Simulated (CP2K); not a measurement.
# Near-edge X-ray absorption of 2-chloropyrimidine by TDDFT, part 2 of 2

Aim: the absorption lines of gas-phase 2-chloropyrimidine (Cl L₂,₃ edge), atom by atom, and how they depend on functional, basis and the core-level correction.

CP2K 2026.2; core excitations of 2-chloropyrimidine by linear-response TDDFT with core-valence separation.

So far. Step 2 (Relaxing the start structure): The optimisation converged. Bond lengths (Å): Cl1–C2 1.743, C2–N3 1.336, C2–N7 1.336, N3–C4 1.345, C4–C5 1.395, C5–C6 1.395, C6–N7 1.344, C–H 1.088 to 1.093. Step 4 (GW2X correction, Cl L₂,₃ edge): The lowest line over the strength cut lies at 203.02 eV, against 199.37 eV (PBEh(45%), aug-pc-1).

**5. Another functional, Cl L₂,₃ edge**

Level of this step: core excitations by linear-response TDDFT with core-valence separation, all-electron GAPW, PBEh(60%), spin-orbit coupling (CP2K).

Changed: functional from PBEh(45%) to PBEh(60%).

run.inp

```
&GLOBAL
  PROJECT mol
  RUN_TYPE ENERGY
  PRINT_LEVEL LOW
  PREFERRED_DIAG_LIBRARY SCALAPACK
&END GLOBAL
&FORCE_EVAL
  &DFT
    BASIS_SET_FILE_NAME EMSL_BASIS_SETS
    POTENTIAL_FILE_NAME POTENTIAL
    AUTO_BASIS RI_XAS MEDIUM
    CHARGE 0
    &MGRID
      CUTOFF 300
      REL_CUTOFF 50
      NGRIDS 5
    &END MGRID
    &QS
      METHOD GAPW
    &END QS
    &POISSON
      PERIODIC NONE
      PSOLVER WAVELET
    &END POISSON
    &SCF
      SCF_GUESS ATOMIC
      EPS_SCF 1.0E-07
      MAX_SCF 60
    &END SCF
    &RELATIVISTIC
      METHOD ZORA
      ZORA_TYPE MP
      TRANSFORMATION ATOM
    &END RELATIVISTIC
    &XC
      &XC_FUNCTIONAL
        &HYB_GGA_XC_PBEH
          _BETA 0.60
        &END HYB_GGA_XC_PBEH
      &END XC_FUNCTIONAL
      &HF
        FRACTION 0.6
        &MEMORY
          MAX_MEMORY 4800
        &END MEMORY
      &END HF
    &END XC
    &XAS_TDP
      &DONOR_STATES
        DEFINE_EXCITED BY_INDEX
        ATOM_LIST 1
        STATE_TYPES 2p
        N_SEARCH 11
        LOCALIZE
      &END DONOR_STATES
      TAMM_DANCOFF T
      N_EXCITED 16
      EXCITATIONS RCS_SINGLET
      EXCITATIONS RCS_TRIPLET
      SOC
      GRID Cl 150 200
      &KERNEL
        RI_REGION 3
        &XC_FUNCTIONAL
          &HYB_GGA_XC_PBEH
            _BETA 0.60
          &END HYB_GGA_XC_PBEH
        &END XC_FUNCTIONAL
        &EXACT_EXCHANGE
          FRACTION 0.6
        &END EXACT_EXCHANGE
      &END KERNEL
    &END XAS_TDP
    &LOCALIZE
    &END LOCALIZE
  &END DFT
  &SUBSYS
    &CELL
      ABC 14 14 14
      PERIODIC NONE
    &END CELL
    &TOPOLOGY
      &CENTER_COORDINATES
      &END CENTER_COORDINATES
    &END TOPOLOGY
    &COORD
      Cl    3.177180   -0.305062   -0.006850
      C     1.442186   -0.139438   -0.000620
      N     0.979435    1.085110    0.267022
      C    -0.360727    1.196982    0.262265
      C    -1.202594    0.115665    0.001528
      C    -0.583280   -1.106512   -0.259881
      N     0.753194   -1.252868   -0.266972
      H    -0.756555    2.193007    0.474225
      H    -2.285706    0.220764    0.001546
      H    -1.163132   -2.007648   -0.472264
    &END COORD
    &KIND Cl
      BASIS_SET aug-pc-1
      POTENTIAL ALL
    &END KIND
    &KIND C
      BASIS_SET aug-pc-1
      POTENTIAL ALL
    &END KIND
    &KIND N
      BASIS_SET aug-pc-1
      POTENTIAL ALL
    &END KIND
    &KIND H
      BASIS_SET aug-pc-1
      POTENTIAL ALL
    &END KIND
  &END SUBSYS
&END FORCE_EVAL
```

Command:

```bash
> OMP_NUM_THREADS=2 cp2k.psmp -i run.inp -o run.out
```

Numbers of over 12 decimals in the logs are rounded to 6 here.

What it wrote:

```text
 [... SCF ...]
 Total energy:                                              -725.684262
 [...]
  # Start of calculations for donor state of type 2p for atom   1 of kind Cl
    The following localized MO(s) have been associated with the donor state(s)
    based on the overlap with the components of a minimal STO basis:
                                             Spin   MO index     overlap(sum)
                                                1          9          1.28128
[...]
1        11      1.001
    Calculations done:
    First singlet XAS excitation energy (eV):                203.002172
    First triplet XAS excitation energy (eV):                202.692474
    First SOC XAS excitation energy (eV):                    202.186214
  !===========================================================================!
  !     End of TDDFPT driven X-rays absorption spectroscopy calculations      !
  !===========================================================================!
 ENERGY| Total FORCE_EVAL ( QS ) energy [hartree]           -725.684262
```

It took 2.4 min on 2 threads of Arm Neoverse N1, shared host; peak memory 2.2 GiB.

The lowest line over the strength cut lies at 202.38 eV, against 199.37 eV (PBEh(45%), aug-pc-1).

**6. GW2X on another functional, Cl L₂,₃ edge**

Changed: functional from PBEh(45%) to PBEh(60%) and GW2X switched on. The orbitals of the earlier run with this functional and basis are copied in, so most of the SCF is skipped.

run.inp

```
&GLOBAL
  PROJECT mol
  RUN_TYPE ENERGY
  PRINT_LEVEL LOW
  PREFERRED_DIAG_LIBRARY SCALAPACK
&END GLOBAL
&FORCE_EVAL
  &DFT
    BASIS_SET_FILE_NAME EMSL_BASIS_SETS
    POTENTIAL_FILE_NAME POTENTIAL
    AUTO_BASIS RI_XAS MEDIUM
    CHARGE 0
    &MGRID
      CUTOFF 300
      REL_CUTOFF 50
      NGRIDS 5
    &END MGRID
    &QS
      METHOD GAPW
    &END QS
    &POISSON
      PERIODIC NONE
      PSOLVER WAVELET
    &END POISSON
    &SCF
      SCF_GUESS RESTART
      EPS_SCF 1.0E-07
      MAX_SCF 60
    &END SCF
    &RELATIVISTIC
      METHOD ZORA
      ZORA_TYPE MP
      TRANSFORMATION ATOM
    &END RELATIVISTIC
    &XC
      &XC_FUNCTIONAL
        &HYB_GGA_XC_PBEH
          _BETA 0.60
        &END HYB_GGA_XC_PBEH
      &END XC_FUNCTIONAL
      &HF
        FRACTION 0.6
        &MEMORY
          MAX_MEMORY 4800
        &END MEMORY
      &END HF
    &END XC
    &XAS_TDP
      &DONOR_STATES
        DEFINE_EXCITED BY_INDEX
        ATOM_LIST 1
        STATE_TYPES 2p
        N_SEARCH 11
        LOCALIZE
      &END DONOR_STATES
      TAMM_DANCOFF T
      N_EXCITED 16
      EXCITATIONS RCS_SINGLET
      EXCITATIONS RCS_TRIPLET
      SOC
      GRID Cl 150 200
      &KERNEL
        RI_REGION 3
        &XC_FUNCTIONAL
          &HYB_GGA_XC_PBEH
            _BETA 0.60
          &END HYB_GGA_XC_PBEH
        &END XC_FUNCTIONAL
        &EXACT_EXCHANGE
          FRACTION 0.6
        &END EXACT_EXCHANGE
      &END KERNEL
      &GW2X
      &END GW2X
    &END XAS_TDP
    &LOCALIZE
    &END LOCALIZE
  &END DFT
  &SUBSYS
    &CELL
      ABC 14 14 14
      PERIODIC NONE
    &END CELL
    &TOPOLOGY
      &CENTER_COORDINATES
      &END CENTER_COORDINATES
    &END TOPOLOGY
    &COORD
      Cl    3.177180   -0.305062   -0.006850
      C     1.442186   -0.139438   -0.000620
      N     0.979435    1.085110    0.267022
      C    -0.360727    1.196982    0.262265
      C    -1.202594    0.115665    0.001528
      C    -0.583280   -1.106512   -0.259881
      N     0.753194   -1.252868   -0.266972
      H    -0.756555    2.193007    0.474225
      H    -2.285706    0.220764    0.001546
      H    -1.163132   -2.007648   -0.472264
    &END COORD
    &KIND Cl
      BASIS_SET aug-pc-1
      POTENTIAL ALL
    &END KIND
    &KIND C
      BASIS_SET aug-pc-1
      POTENTIAL ALL
    &END KIND
    &KIND N
      BASIS_SET aug-pc-1
      POTENTIAL ALL
    &END KIND
    &KIND H
      BASIS_SET aug-pc-1
      POTENTIAL ALL
    &END KIND
  &END SUBSYS
&END FORCE_EVAL
```

What it wrote:

```text
 [... SCF ...]
 Total energy:                                              -725.684262
 [...]
  # Start of calculations for donor state of type 2p for atom   1 of kind Cl
    The following localized MO(s) have been associated with the donor state(s)
    based on the overlap with the components of a minimal STO basis:
                                             Spin   MO index     overlap(sum)
                                                1          9          1.28128
[...]
First SOC XAS excitation energy (eV):                    201.450370
    Ionization potentials for XPS (GW2X + SOC):              208.655928
                                                             207.166654
                                                             207.053633
  !===========================================================================!
  !     End of TDDFPT driven X-rays absorption spectroscopy calculations      !
  !===========================================================================!
 ENERGY| Total FORCE_EVAL ( QS ) energy [hartree]           -723.719884
```

Run time: 48 s. Hardware: 2 threads; peak memory 2.4 GiB.

The closing ENERGY line (-723.720 Ha) differs from the SCF total energy (-725.684 Ha); it is printed after the GW2X step and isn't used here.

The lowest line over the strength cut lies at 201.67 eV, against 199.37 eV (PBEh(45%), aug-pc-1).

Core ionisation energies at this level: Cl1 207.05/207.17/208.66 eV; the 2p½ level lies 1.55 eV above the 2p3/2 pair.

**7. Another basis, Cl L₂,₃ edge**

Changed: basis from aug-pc-1 to pc-1.

run.inp

```
&GLOBAL
  PROJECT mol
  RUN_TYPE ENERGY
  PRINT_LEVEL LOW
  PREFERRED_DIAG_LIBRARY SCALAPACK
&END GLOBAL
&FORCE_EVAL
  &DFT
    BASIS_SET_FILE_NAME EMSL_BASIS_SETS
    POTENTIAL_FILE_NAME POTENTIAL
    AUTO_BASIS RI_XAS MEDIUM
    CHARGE 0
    &MGRID
      CUTOFF 300
      REL_CUTOFF 50
      NGRIDS 5
    &END MGRID
    &QS
      METHOD GAPW
    &END QS
    &POISSON
      PERIODIC NONE
      PSOLVER WAVELET
    &END POISSON
    &SCF
      SCF_GUESS ATOMIC
      EPS_SCF 1.0E-07
      MAX_SCF 60
    &END SCF
    &RELATIVISTIC
      METHOD ZORA
      ZORA_TYPE MP
      TRANSFORMATION ATOM
    &END RELATIVISTIC
    &XC
      &XC_FUNCTIONAL
        &HYB_GGA_XC_PBEH
          _BETA 0.45
        &END HYB_GGA_XC_PBEH
      &END XC_FUNCTIONAL
      &HF
        FRACTION 0.45
        &MEMORY
          MAX_MEMORY 4800
        &END MEMORY
      &END HF
    &END XC
    &XAS_TDP
      &DONOR_STATES
        DEFINE_EXCITED BY_INDEX
        ATOM_LIST 1
        STATE_TYPES 2p
        N_SEARCH 11
        LOCALIZE
      &END DONOR_STATES
      TAMM_DANCOFF T
      N_EXCITED 16
      EXCITATIONS RCS_SINGLET
      EXCITATIONS RCS_TRIPLET
      SOC
      GRID Cl 150 200
      &KERNEL
        RI_REGION 3
        &XC_FUNCTIONAL
          &HYB_GGA_XC_PBEH
            _BETA 0.45
          &END HYB_GGA_XC_PBEH
        &END XC_FUNCTIONAL
        &EXACT_EXCHANGE
          FRACTION 0.45
        &END EXACT_EXCHANGE
      &END KERNEL
    &END XAS_TDP
    &LOCALIZE
    &END LOCALIZE
  &END DFT
  &SUBSYS
    &CELL
      ABC 14 14 14
      PERIODIC NONE
    &END CELL
    &TOPOLOGY
      &CENTER_COORDINATES
      &END CENTER_COORDINATES
    &END TOPOLOGY
    &COORD
      Cl    3.177180   -0.305062   -0.006850
      C     1.442186   -0.139438   -0.000620
      N     0.979435    1.085110    0.267022
      C    -0.360727    1.196982    0.262265
      C    -1.202594    0.115665    0.001528
      C    -0.583280   -1.106512   -0.259881
      N     0.753194   -1.252868   -0.266972
      H    -0.756555    2.193007    0.474225
      H    -2.285706    0.220764    0.001546
      H    -1.163132   -2.007648   -0.472264
    &END COORD
    &KIND Cl
      BASIS_SET pc-1
      POTENTIAL ALL
    &END KIND
    &KIND C
      BASIS_SET pc-1
      POTENTIAL ALL
    &END KIND
    &KIND N
      BASIS_SET pc-1
      POTENTIAL ALL
    &END KIND
    &KIND H
      BASIS_SET pc-1
      POTENTIAL ALL
    &END KIND
  &END SUBSYS
&END FORCE_EVAL
```

What it wrote:

```text
 [... SCF ...]
 Total energy:                                              -725.632453
 [...]
  # Start of calculations for donor state of type 2p for atom   1 of kind Cl
    The following localized MO(s) have been associated with the donor state(s)
    based on the overlap with the components of a minimal STO basis:
                                             Spin   MO index     overlap(sum)
                                                1          9          1.28120
[...]
1        11      1.000
    Calculations done:
    First singlet XAS excitation energy (eV):                200.050365
    First triplet XAS excitation energy (eV):                199.782919
    First SOC XAS excitation energy (eV):                    199.266413
  !===========================================================================!
  !     End of TDDFPT driven X-rays absorption spectroscopy calculations      !
  !===========================================================================!
 ENERGY| Total FORCE_EVAL ( QS ) energy [hartree]           -725.632453
```

Elapsed: 83 s, on 2 threads; peak memory 1.6 GiB; 2.2 min of CPU time.

The lowest line over the strength cut lies at 199.44 eV, against 199.37 eV (PBEh(45%), aug-pc-1).

| atom | energy (eV) | states | strength, one atom |
| --- | --- | --- | --- |
| Cl1 (bonded to C) | 199.44 | 2 | 0.0082 |
|  | 200.95 | 2 | 0.0058 |
|  | 205.29 | 4 | 0.0003 |
|  | 207.05 | 1 | 0.0013 |

**8. Another input, Cl L₂,₃ edge**

In this try the input is made faulty on purpose, to show what that does.

run.inp

```
&GLOBAL
  PROJECT mol
  RUN_TYPE ENERGY
  PRINT_LEVEL LOW
  PREFERRED_DIAG_LIBRARY SCALAPACK
&END GLOBAL
&FORCE_EVAL
  &DFT
    BASIS_SET_FILE_NAME EMSL_BASIS_SETS
    POTENTIAL_FILE_NAME POTENTIAL
    AUTO_BASIS RI_XAS MEDIUM
    CHARGE 0
    &MGRID
      CUTOFF 60
      REL_CUTOFF 50
      NGRIDS 5
    &END MGRID
    &QS
      METHOD GAPW
    &END QS
    &POISSON
      PERIODIC NONE
      PSOLVER WAVELET
    &END POISSON
    &SCF
      SCF_GUESS ATOMIC
      EPS_SCF 1.0E-07
      MAX_SCF 60
    &END SCF
    &RELATIVISTIC
      METHOD ZORA
      ZORA_TYPE MP
      TRANSFORMATION ATOM
    &END RELATIVISTIC
    &XC
      &XC_FUNCTIONAL
        &HYB_GGA_XC_PBEH
          _BETA 0.45
        &END HYB_GGA_XC_PBEH
      &END XC_FUNCTIONAL
      &HF
        FRACTION 0.45
        &MEMORY
          MAX_MEMORY 4800
        &END MEMORY
      &END HF
    &END XC
    &XAS_TDP
      &DONOR_STATES
        DEFINE_EXCITED BY_INDEX
        ATOM_LIST 1
        STATE_TYPES 2p
        N_SEARCH 11
        LOCALIZE
      &END DONOR_STATES
      TAMM_DANCOFF T
      N_EXCITED 16
      EXCITATIONS RCS_SINGLET
      EXCITATIONS RCS_TRIPLET
      SOC
      GRID Cl 150 200
      &KERNEL
        RI_REGION 3
        &XC_FUNCTIONAL
          &HYB_GGA_XC_PBEH
            _BETA 0.45
          &END HYB_GGA_XC_PBEH
        &END XC_FUNCTIONAL
        &EXACT_EXCHANGE
          FRACTION 0.45
        &END EXACT_EXCHANGE
      &END KERNEL
    &END XAS_TDP
    &LOCALIZE
    &END LOCALIZE
  &END DFT
  &SUBSYS
    &CELL
      ABC 14 14 14
      PERIODIC NONE
    &END CELL
    &TOPOLOGY
      &CENTER_COORDINATES
      &END CENTER_COORDINATES
    &END TOPOLOGY
    &COORD
      Cl    3.177180   -0.305062   -0.006850
      C     1.442186   -0.139438   -0.000620
      N     0.979435    1.085110    0.267022
      C    -0.360727    1.196982    0.262265
      C    -1.202594    0.115665    0.001528
      C    -0.583280   -1.106512   -0.259881
      N     0.753194   -1.252868   -0.266972
      H    -0.756555    2.193007    0.474225
      H    -2.285706    0.220764    0.001546
      H    -1.163132   -2.007648   -0.472264
    &END COORD
    &KIND Cl
      BASIS_SET aug-pc-1
      POTENTIAL ALL
    &END KIND
    &KIND C
      BASIS_SET aug-pc-1
      POTENTIAL ALL
    &END KIND
    &KIND N
      BASIS_SET aug-pc-1
      POTENTIAL ALL
    &END KIND
    &KIND H
      BASIS_SET aug-pc-1
      POTENTIAL ALL
    &END KIND
  &END SUBSYS
&END FORCE_EVAL
```

What it wrote:

```text
 [... SCF ...]
 Total energy:                                              -720.914993
 [...]
  # Start of calculations for donor state of type 2p for atom   1 of kind Cl
    The following localized MO(s) have been associated with the donor state(s)
    based on the overlap with the components of a minimal STO basis:
                                             Spin   MO index     overlap(sum)
                                                1          9          1.58759
[...]
1        11      1.002
    Calculations done:
    First singlet XAS excitation energy (eV):                212.035988
    First triplet XAS excitation energy (eV):                211.780133
    First SOC XAS excitation energy (eV):                    211.331223
  !===========================================================================!
  !     End of TDDFPT driven X-rays absorption spectroscopy calculations      !
  !===========================================================================!
 ENERGY| Total FORCE_EVAL ( QS ) energy [hartree]           -720.914993
```

The job ended after 66 s (2 threads; peak memory 1.4 GiB; 2 min of CPU time).

The input has a fault: the plane-wave cutoff is far too low. The lowest line over the strength cut lies at 211.36 eV, against 199.37 eV (PBEh(45%), aug-pc-1).

| atom | energy (eV) | states | strength, one atom |
| --- | --- | --- | --- |
| Cl1 (bonded to C) | 211.36 | 1 | 0.0004 |
|  | 211.49 | 1 | 0.0024 |
|  | 211.57 | 1 | 0.0012 |
|  | 211.66 | 1 | 0.0027 |

**9. The Cl L₂,₃ edge level by level**

| level | exact exchange (%) | Cl1 (eV) |
| --- | --- | --- |
| PBEh(45%) | 45 | 199.4 |
| PBEh(60%) | 60 | 202.4 |
| PBEh(45%) + GW2X | 45 | 203.0 |
| PBEh(60%) + GW2X | 60 | 201.7 |

First maxima of the broadened partial spectra.

**10. Summary of results**

```
Cl L₂,₃ edge, leading lines, PBEh(45%) + GW2X : Cl1 203.02 eV
```

What this shows: Lines are vertical, at one geometry, with no vibrational structure. GW2X ionisation energies and lines can be off by 1 to 2 eV either way, and a good line position may hide errors that cancel. Rydberg lines, and the discretised continuum above threshold, depend on the basis and the box.

[Banner, clock and machine lines of the logs are left out without a mark of their own.]

[Logs are printed without paths, hosts, clocks, repeated set-up lines and the standing remarks that a program may print on its own settings, such as how far it seeks lower states.]

[Hosts, paths, dates, database ids (printed as entryN), source tags and the programs' standing remarks are cut or masked in the printed files.]
